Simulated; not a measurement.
# CoSi2/ZnS/CoSi2: the effect of an inserted layer, part 6 of 6

Aim: how does a layer inserted at one face change the conductance of CoSi2/ZnS/CoSi2? Both electrodes are CoSi2 fluorite(111); the barrier is ZnS wurtzite(0001) (whole bilayers). In the first transport cell, after relaxation, the nearest pair of electrode and barrier is Si–S at 2.33 Å, along the normal, at the lower face and Si–Zn at 2.50 Å, along the normal, at the upper one. Added layers are forced onto the same net, whatever their own spacing. All share a net of side 3.79 Å, which strains the lower electrode by +0.0 % and the barrier by -1.6 %, against typed lattice constants near PBE's. The first steps treat the bulk electrodes alone.

PBE DFT, plane waves, PAW files (the session's first sound run).

So far, transmission at the Fermi level (a spin, zone mean): step 4 (T(E) of the junction, inserted clean, atomic planes in the barrier 4) 0.0450; step 5 (conductance, inserted clean, atomic planes in the barrier 4) 0.0335; step 7 (T(E) of the junction, inserted 1 monolayer of Ta at the left face, gap between …) 0.0486; step 8 (conductance, inserted 1 monolayer of Ta at the left face, gap between the …) 0.0467. Also channels of the lower lead: step 4 1.27; step 5 1.31.

**9. Relaxation, 13 atoms, inserted 1 monolayer of Mg at the left face**

This step: PBE DFT, plane waves, PAW files.

System of this step: CoSi2/1 monolayer of Mg/ZnS/CoSi2. The cell holds 13 atoms: 6 Si, 2 Co, 1 Mg, 2 S and 2 Zn. Cell: a = 3.790 Å, b = 3.790 Å, c = 32.401 Å, α = 90.0°, β = 90.0°, γ = 120.0°. Vacuum lies along c.

The new interface needs a relaxation of its own, since bond lengths at the faces set the dipole and the overlap. A short slab in vacuum serves: only the barrier and the layers next to it are taken over, and later cells can add or drop layers in the barrier's middle. The dipole correction removes the field that unlike faces would set up across the vacuum.

input.yaml

```yaml
crystal:
  lattice:
    - [3.79, 0.0, 0.0]
    - [-1.895, 3.2822362803, 0.0]
    - [0.0, 0.0, 32.4012274673]
  atoms:
    - { symbol: Si, position: [0.33333333, 0.66666667, 0.2469042263] }
    - { symbol: Si, position: [0.0, 0.0, 0.294659365] }
    - { symbol: Co, position: [0.33333333, 0.66666667, 0.3185369344] }
    - { symbol: Si, position: [0.66666667, 0.33333333, 0.3424145037] }
    - { symbol: Mg, position: [0.0, 0.0, 0.3840151489] }
    - { symbol: S, position: [0.0, 0.0, 0.4614813499] }
    - { symbol: Zn, position: [0.33333333, 0.66666667, 0.4856963854] }
    - { symbol: S, position: [0.33333333, 0.66666667, 0.5599164535] }
    - { symbol: Zn, position: [0.0, 0.0, 0.5841314889] }
    - { symbol: Si, position: [0.0, 0.0, 0.6575854963] }
    - { symbol: Co, position: [0.33333333, 0.66666667, 0.6814630656] }
    - { symbol: Si, position: [0.66666667, 0.33333333, 0.705340635] }
    - { symbol: Si, position: [0.33333333, 0.66666667, 0.7530957737] }
kpoints:
  mp_grid: { grid: [8, 8, 1] }
scf:
  occupations: { method: fermi_dirac, width: 0.1 }
  max_iter: 150
hamiltonian:
  xc: pbe
efield:
  axis: 3
  dipole_correction: true
relax:
  f_tol: 0.04
  max_steps: 60
output:
  forces: true
```

Command:

```
> dft run input.yaml --threads 8 --pin off --max-ram 24576MiB --backend cpu --events-out ev --progress --plain --runs-dir out
```

Numbers of over 12 decimals in the logs are rounded to 6 here.

What it wrote:

```text
[...]
Crystal: 13 atoms, lattice volume = 403.061 Å³
Basis set: ecut = 420 eV, 7897 PW (Γ), exchange–correlation on 54×54×450 points (8 copies of the dense FFT grid, shifted against one another)
Bands: 65, of which v1, the nominal top of the filled ones, is band 52 counted from 1 (51 counted from 0)
Symmetry: 6 space group operations
[...]
- { symbol: S, position: [0.333333, 0.666667, 0.557914] }
    - { symbol: Zn, position: [5.693451482568258e-18, 3.0657046444598235e-18, 0.584974] }
    - { symbol: Si, position: [5.693451482568224e-18, 3.0657046444598185e-18, 0.661735] }
    - { symbol: Co, position: [0.333333, 0.666667, 0.680587] }
    - { symbol: Si, position: [0.666667, 0.333333, 0.706891] }
    - { symbol: Si, position: [0.333333, 0.666667, 0.749973] }
[key lines of the parts left out:]
SCF converged after 7 iterations
Free energy (F): -24435.558914 eV
Fermi energy:    2.741571 eV
Dipole field:    D = -0.005423 V/Å  (p = -0.012080 e·Å, saw-weighted, corrected)
Work function:   Φ+ = 4.8755 eV   Φ− = 4.6998 eV
```

The job ended after 27 s (8 threads of Intel Xeon Platinum 8259CL at 2.50GHz (Skylake/Cascade Lake), shared host; peak memory 1.4 GiB; 3.1 min of CPU time).

Relaxation path:

```csv
step,energy less that of the first step (eV),largest force component (eV/Å)
1,0.0000,1.3223
2,-0.2889,0.9272
3,-0.5130,0.5821
4,-0.5725,0.2078
5,-0.5795,0.0652
6,-0.5807,0.0327
```

The run keeps the 6 symmetry operations that it works with, so distortions that break them were not tested.

The atoms that moved most (Å):

```csv
atom,dx,dy,dz,length
Co3,0.000,0.000,0.279,0.279
Si2,0.000,0.000,-0.226,0.226
Si4,0.000,0.000,-0.188,0.188
Si1,0.000,0.000,0.169,0.169
Si10,0.000,0.000,0.134,0.134
Si13,0.000,0.000,-0.101,0.101
S6,0.000,0.000,-0.070,0.070
S8,0.000,0.000,-0.065,0.065
```

The largest force component on a free atom ends at 0.033 eV/Å. The work functions of the outer faces are 4.70 and 4.88 eV.

**10. Transmission over a wide range of energy, inserted 1 monolayer of Mg at the left face, gap between the electrodes 10.53 Å**

This step: PBE DFT, plane waves, PAW files; ballistic transmission by layer matching between semi-infinite leads.

System of this step: CoSi2/1 monolayer of Mg/ZnS/CoSi2. The cell holds 57 atoms: 18 Co, 34 Si, 1 Mg, 2 S and 2 Zn. Cell: a = 3.790 Å, b = 3.790 Å, c = 74.918 Å, α = 90.0°, β = 90.0°, γ = 120.0°. Regions: left electrode, 26 atoms (9 Co and 17 Si); barrier, 5 atoms (1 Mg, 2 S and 2 Zn); right electrode, 26 atoms (17 Si and 9 Co). Vacuum lies along c.

A wide window again for the changed junction, to set beside the clean one.

input.yaml

```yaml
crystal:
  lattice:
    - [3.79, 0.0, 0.0]
    - [-1.895, 3.2822362803, 0.0]
    - [0.0, 0.0, 74.9180422708]
  atoms:
    - { symbol: Co, position: [0.66666667, 0.33333333, 0.0934354367] }
    - { symbol: Si, position: [0.0, 0.0, 0.1037269826] }
    - { symbol: Si, position: [0.66666667, 0.33333333, 0.1244108281] }
    - { symbol: Co, position: [0.0, 0.0, 0.1347023739] }
    - { symbol: Si, position: [0.33333333, 0.66666667, 0.1449939198] }
    - { symbol: Si, position: [0.0, 0.0, 0.1656777652] }
    - { symbol: Co, position: [0.33333333, 0.66666667, 0.1759693111] }
    - { symbol: Si, position: [0.66666667, 0.33333333, 0.1862608569] }
    - { symbol: Si, position: [0.33333333, 0.66666667, 0.2069447024] }
    - { symbol: Co, position: [0.66666667, 0.33333333, 0.2172362482] }
    - { symbol: Si, position: [0.0, 0.0, 0.2275277941] }
    - { symbol: Si, position: [0.66666667, 0.33333333, 0.2482116396] }
    - { symbol: Co, position: [0.0, 0.0, 0.2585031854] }
    - { symbol: Si, position: [0.33333333, 0.66666667, 0.2687947312] }
    - { symbol: Si, position: [0.0, 0.0, 0.2894785767] }
    - { symbol: Co, position: [0.33333333, 0.66666667, 0.2997701226] }
    - { symbol: Si, position: [0.66666667, 0.33333333, 0.3100616684] }
    - { symbol: Si, position: [0.33333333, 0.66666667, 0.3307455139] }
    - { symbol: Co, position: [0.66666667, 0.33333333, 0.3410370597] }
    - { symbol: Si, position: [0.0, 0.0, 0.3513286056] }
    - { symbol: Si, position: [0.66666667, 0.33333333, 0.3720124511] }
    - { symbol: Co, position: [0.0, 0.0, 0.3823039969] }
    - { symbol: Si, position: [0.33333333, 0.66666667, 0.3925955427] }
    - { symbol: Si, position: [0.0, 0.0, 0.4132793882] }
    - { symbol: Co, position: [0.33333333, 0.66666667, 0.4235709341] }
    - { symbol: Si, position: [0.66666667, 0.33333333, 0.4276631625] }
    - { symbol: Mg, position: [0.0, 0.0, 0.4482352464] }
    - { symbol: S, position: [0.0, 0.0, 0.4807349018] }
    - { symbol: Zn, position: [0.33333333, 0.66666667, 0.4923099619] }
    - { symbol: S, position: [0.33333333, 0.66666667, 0.5233745335] }
    - { symbol: Zn, position: [0.0, 0.0, 0.5350776639] }
    - { symbol: Si, position: [0.0, 0.0, 0.5682756051] }
    - { symbol: Co, position: [0.33333333, 0.66666667, 0.5764290659] }
    - { symbol: Si, position: [0.66666667, 0.33333333, 0.5867206118] }
    - { symbol: Si, position: [0.33333333, 0.66666667, 0.6074044573] }
    - { symbol: Co, position: [0.66666667, 0.33333333, 0.6176960031] }
    - { symbol: Si, position: [0.0, 0.0, 0.6279875489] }
    - { symbol: Si, position: [0.66666667, 0.33333333, 0.6486713944] }
    - { symbol: Co, position: [0.0, 0.0, 0.6589629403] }
    - { symbol: Si, position: [0.33333333, 0.66666667, 0.6692544861] }
    - { symbol: Si, position: [0.0, 0.0, 0.6899383316] }
    - { symbol: Co, position: [0.33333333, 0.66666667, 0.7002298774] }
    - { symbol: Si, position: [0.66666667, 0.33333333, 0.7105214233] }
    - { symbol: Si, position: [0.33333333, 0.66666667, 0.7312052688] }
    - { symbol: Co, position: [0.66666667, 0.33333333, 0.7414968146] }
    - { symbol: Si, position: [0.0, 0.0, 0.7517883604] }
    - { symbol: Si, position: [0.66666667, 0.33333333, 0.7724722059] }
    - { symbol: Co, position: [0.0, 0.0, 0.7827637518] }
    - { symbol: Si, position: [0.33333333, 0.66666667, 0.7930552976] }
    - { symbol: Si, position: [0.0, 0.0, 0.8137391431] }
    - { symbol: Co, position: [0.33333333, 0.66666667, 0.8240306889] }
    - { symbol: Si, position: [0.66666667, 0.33333333, 0.8343222348] }
    - { symbol: Si, position: [0.33333333, 0.66666667, 0.8550060802] }
    - { symbol: Co, position: [0.66666667, 0.33333333, 0.8652976261] }
    - { symbol: Si, position: [0.0, 0.0, 0.8755891719] }
    - { symbol: Si, position: [0.66666667, 0.33333333, 0.8962730174] }
    - { symbol: Co, position: [0.0, 0.0, 0.9065645633] }
kpoints:
  mp_grid: { grid: [8, 8, 1] }
scf:
  occupations: { method: fermi_dirac, width: 0.1 }
  max_iter: 150
hamiltonian:
  xc: pbe
output:
  transmission:
    kmesh: [12, 12]
    e_range: [-2.5, 2.5]
    de: 0.1
    leads: [[11, 14], [43, 46]]
  dos: { projected: true, e_range: [-6, 5], de: 0.05 }
  write_potential: true
  write_density: true
  volumetric_format: npy
```

What it wrote:

```text
[...]
Crystal: 57 atoms, lattice volume = 931.956 Å³
Basis set: ecut = 420 eV, 18239 PW (Γ)
Bands: 301, of which v1, the nominal top of the filled ones, is band 244 counted from 1 (243 counted from 0)
Symmetry: 6 space group operations
[...]
k-points: 10 of 64 (time reversal used)
[...]
--- Transmission ---
  basis      : 109 plane waves across, 69 finite elements along
  points     : 19, standing for a mesh of 12 x 12
[...]
channels       : 1.270833e0 a spin
[...]
slowest decay  : 0.1536 /Å at (0.4167, 0.0833)
[...]
channels       : 1.270833e0 a spin
[...]
slowest decay  : 0.1535 /Å at (0.4167, 0.0833)
  junction   : crystal 0 to crystal 1, 20.91 to 54.01 Å
    transmission   : 1.966902e-3 a spin
[...]
[key lines of the parts left out:]
SCF converged after 12 iterations
Free energy (F): -124277.033613 eV
Fermi energy:    9.262307 eV
```

It took 4.3 min on 8 threads; peak memory 10 GiB.

At the Fermi level the transmission is 0.0020, as a zone mean for one spin on this coarse mesh. In the worse lead the potential repeats within 8.1 meV, which the program lets pass.

**11. Conductance, inserted 1 monolayer of Mg at the left face, gap between the electrodes 10.53 Å**

The conductance of the changed junction, on the mesh and energies of the first conductance run.

Edit input.yaml of step 10 so:

```diff
@@ -72,9 +72,5 @@
   transmission:
-    kmesh: [12, 12]
-    e_range: [-2.5, 2.5]
-    de: 0.1
+    kmesh: [24, 24]
+    e_range: [-0.26, 0.27]
+    de: 0.0375
     leads: [[11, 14], [43, 46]]
-  dos: { projected: true, e_range: [-6, 5], de: 0.05 }
-  write_potential: true
-  write_density: true
-  volumetric_format: npy
```

What it wrote:

```text
[...]
Crystal: 57 atoms, lattice volume = 931.956 Å³
Basis set: ecut = 420 eV, 18239 PW (Γ)
Bands: 301, of which v1, the nominal top of the filled ones, is band 244 counted from 1 (243 counted from 0)
Symmetry: 6 space group operations
[...]
k-points: 10 of 64 (time reversal used)
[...]
channels       : 1.286458e0 a spin
[...]
slowest decay  : 0.0218 /Å at (0.2917, 0.2500)
[...]
filled         : 13.9 meV over the level at which it is neutral
    channels       : 1.286458e0 a spin
[...]
slowest decay  : 0.0172 /Å at (0.2917, 0.2500)
  junction   : crystal 0 to crystal 1, 20.91 to 54.01 Å
    transmission   : 1.990404e-3 a spin
[...]
resistance     : 8.0077e-1 Ω µm² beyond half of each lead's own
[key lines of the parts left out:]
SCF converged after 12 iterations
Free energy (F): -124277.033613 eV
Fermi energy:    9.262307 eV
```

The job ended after 5.3 min (8 threads; peak memory 9.6 GiB; 34 min of CPU time).

One spin. Table of transmission, zone mean by energy, zero at the Fermi level:

```csv
energy (eV),"transmission, zone mean"
-0.260,0.00201
-0.223,0.00199
-0.185,0.00196
-0.147,0.00195
-0.110,0.00195
-0.072,0.00197
-0.035,0.00197
0.003,0.00199
0.040,0.00204
0.077,0.00208
0.115,0.00214
0.152,0.00220
0.190,0.00227
0.228,0.00234
0.265,0.00239
```

G = 1.2e12 S/m² (1/G = 0.802 Ω µm²), 0.065 times the clean junction. The largest error estimate is 5.2 %, from the mesh across the current. In the worse lead the potential repeats within 8.1 meV, which the program lets pass.

**12. The runs side by side**

This step: Conductance with and without an inserted layer.

No new run: the results side by side.

Ladder, by row:

```csv
level,run,G (S/m²),resistance beyond half of each lead's own (Ω µm²),core seconds
clean,converged,1.91e13,0.05112,1491
1 monolayer of Ta at the left face,converged,3.41e13,0.02809,1854
1 monolayer of Mg at the left face,converged,1.25e12,0.8008,2033
```

**13. The same cell, other settings**

This step: PBE DFT, plane waves, PAW files; ballistic transmission by layer matching between semi-infinite leads; changed: output.transmission.leads = [[0, 59]].

System of this step: CoSi2/ZnS/CoSi2. The cell holds 56 atoms: 18 Co, 34 Si, 2 S and 2 Zn. Cell: a = 3.790 Å, b = 3.790 Å, c = 73.816 Å, α = 90.0°, β = 90.0°, γ = 120.0°. Regions: left electrode, 26 atoms (9 Co and 17 Si); barrier, 4 atoms (2 S and 2 Zn); right electrode, 26 atoms (17 Si and 9 Co). Vacuum lies along c.

The setting was drawn as a possible misstep, on purpose. Where the input is shown as a difference, that is against the step before, not the twin.

input.yaml

```yaml
crystal:
  lattice:
    - [3.79, 0.0, 0.0]
    - [-1.895, 3.2822362803, 0.0]
    - [0.0, 0.0, 73.8164343054]
  atoms:
    - { symbol: Co, position: [0.66666667, 0.33333333, 0.0948298311] }
    - { symbol: Si, position: [0.0, 0.0, 0.105274964] }
    - { symbol: Si, position: [0.66666667, 0.33333333, 0.1262674872] }
    - { symbol: Co, position: [0.0, 0.0, 0.1367126201] }
    - { symbol: Si, position: [0.33333333, 0.66666667, 0.147157753] }
    - { symbol: Si, position: [0.0, 0.0, 0.1681502762] }
    - { symbol: Co, position: [0.33333333, 0.66666667, 0.1785954091] }
    - { symbol: Si, position: [0.66666667, 0.33333333, 0.189040542] }
    - { symbol: Si, position: [0.33333333, 0.66666667, 0.2100330653] }
    - { symbol: Co, position: [0.66666667, 0.33333333, 0.2204781981] }
    - { symbol: Si, position: [0.0, 0.0, 0.230923331] }
    - { symbol: Si, position: [0.66666667, 0.33333333, 0.2519158543] }
    - { symbol: Co, position: [0.0, 0.0, 0.2623609871] }
    - { symbol: Si, position: [0.33333333, 0.66666667, 0.27280612] }
    - { symbol: Si, position: [0.0, 0.0, 0.2937986433] }
    - { symbol: Co, position: [0.33333333, 0.66666667, 0.3042437761] }
    - { symbol: Si, position: [0.66666667, 0.33333333, 0.314688909] }
    - { symbol: Si, position: [0.33333333, 0.66666667, 0.3356814323] }
    - { symbol: Co, position: [0.66666667, 0.33333333, 0.3461265652] }
    - { symbol: Si, position: [0.0, 0.0, 0.356571698] }
    - { symbol: Si, position: [0.66666667, 0.33333333, 0.3775642213] }
    - { symbol: Co, position: [0.0, 0.0, 0.3880093542] }
    - { symbol: Si, position: [0.33333333, 0.66666667, 0.398454487] }
    - { symbol: Si, position: [0.0, 0.0, 0.4194470103] }
    - { symbol: Co, position: [0.33333333, 0.66666667, 0.4298921432] }
    - { symbol: Si, position: [0.66666667, 0.33333333, 0.4416909178] }
    - { symbol: S, position: [0.66666667, 0.33333333, 0.4732050806] }
    - { symbol: Zn, position: [0.0, 0.0, 0.4845561552] }
    - { symbol: S, position: [0.0, 0.0, 0.5162746882] }
    - { symbol: Zn, position: [0.66666667, 0.33333333, 0.5280644359] }
    - { symbol: Si, position: [0.66666667, 0.33333333, 0.5619030953] }
    - { symbol: Co, position: [0.0, 0.0, 0.5701078568] }
    - { symbol: Si, position: [0.33333333, 0.66666667, 0.5805529897] }
    - { symbol: Si, position: [0.0, 0.0, 0.601545513] }
    - { symbol: Co, position: [0.33333333, 0.66666667, 0.6119906458] }
    - { symbol: Si, position: [0.66666667, 0.33333333, 0.6224357787] }
    - { symbol: Si, position: [0.33333333, 0.66666667, 0.643428302] }
    - { symbol: Co, position: [0.66666667, 0.33333333, 0.6538734348] }
    - { symbol: Si, position: [0.0, 0.0, 0.6643185677] }
    - { symbol: Si, position: [0.66666667, 0.33333333, 0.685311091] }
    - { symbol: Co, position: [0.0, 0.0, 0.6957562239] }
    - { symbol: Si, position: [0.33333333, 0.66666667, 0.7062013567] }
    - { symbol: Si, position: [0.0, 0.0, 0.72719388] }
    - { symbol: Co, position: [0.33333333, 0.66666667, 0.7376390129] }
    - { symbol: Si, position: [0.66666667, 0.33333333, 0.7480841457] }
    - { symbol: Si, position: [0.33333333, 0.66666667, 0.769076669] }
    - { symbol: Co, position: [0.66666667, 0.33333333, 0.7795218019] }
    - { symbol: Si, position: [0.0, 0.0, 0.7899669347] }
    - { symbol: Si, position: [0.66666667, 0.33333333, 0.810959458] }
    - { symbol: Co, position: [0.0, 0.0, 0.8214045909] }
    - { symbol: Si, position: [0.33333333, 0.66666667, 0.8318497238] }
    - { symbol: Si, position: [0.0, 0.0, 0.852842247] }
    - { symbol: Co, position: [0.33333333, 0.66666667, 0.8632873799] }
    - { symbol: Si, position: [0.66666667, 0.33333333, 0.8737325128] }
    - { symbol: Si, position: [0.33333333, 0.66666667, 0.894725036] }
    - { symbol: Co, position: [0.66666667, 0.33333333, 0.9051701689] }
kpoints:
  mp_grid: { grid: [8, 8, 1] }
scf:
  occupations: { method: fermi_dirac, width: 0.1 }
  max_iter: 150
hamiltonian:
  xc: pbe
output:
  transmission: { kmesh: [12, 12], e_range: [-2, 3], de: 0.1, leads: [[0, 59]] }
  dos: { projected: true, e_range: [-6, 5], de: 0.05 }
  write_potential: true
  write_density: true
  volumetric_format: npy
```

What it wrote:

```text
Error: inconsistent input (output.transmission.leads, crystal): the lead [0, 59] names a site that the cell does not have: it has 56, counted from 0.
List the leads and leave barriers out. Name each by two sites of one ion a step apart, counted from 0. A search, which can't tell a lead from a barrier or a film with its gap, finds:
  [10, 13]  Si2Co1, period 3.0916 Å from a height of 17.82 Å
  [42, 45]  Si2Co1, period 3.0916 Å from a height of 52.90 Å
```

It took 0.14 s on 8 threads; peak memory 0.13 GiB.

The program refused the input before any cycle.

The program's message: “Error: inconsistent input (output.transmission.leads, crystal): the lead [0, 59] names a site that the cell does not have: it has 56, counted from 0.”

The change that led to it: output.transmission.leads = [[0, 59]].

**14. Results**

```
conductance, clean                              : 1.9e13 S/m²
conductance, 1 monolayer of Ta at the left face : 3.4e13 S/m²
conductance, 1 monolayer of Mg at the left face : 1.2e12 S/m²
```

What this shows: With 1 monolayer of Ta at the left face the conductance is 1.8 times that of the clean junction. With 1 monolayer of Mg at the left face the conductance is 0.065 times that of the clean junction. The program's largest error estimate on these conductances is 18 %, from the leads' potential steps. No spin-orbit coupling, phonons, disorder or image charges enter; the interfaces are ordered, one cell wide and lattice-matched by strain. Semilocal gaps are too small, which can bring a band edge of the barrier nearer to the Fermi level than it is.

[Logs are printed without paths, hosts, clocks, repeated set-up lines and the standing remarks that a program may print on its own settings, such as how far it seeks lower states.]

[Hosts, paths, dates, database ids (printed as entryN), source tags and the programs' standing remarks are cut or masked in the printed files.]
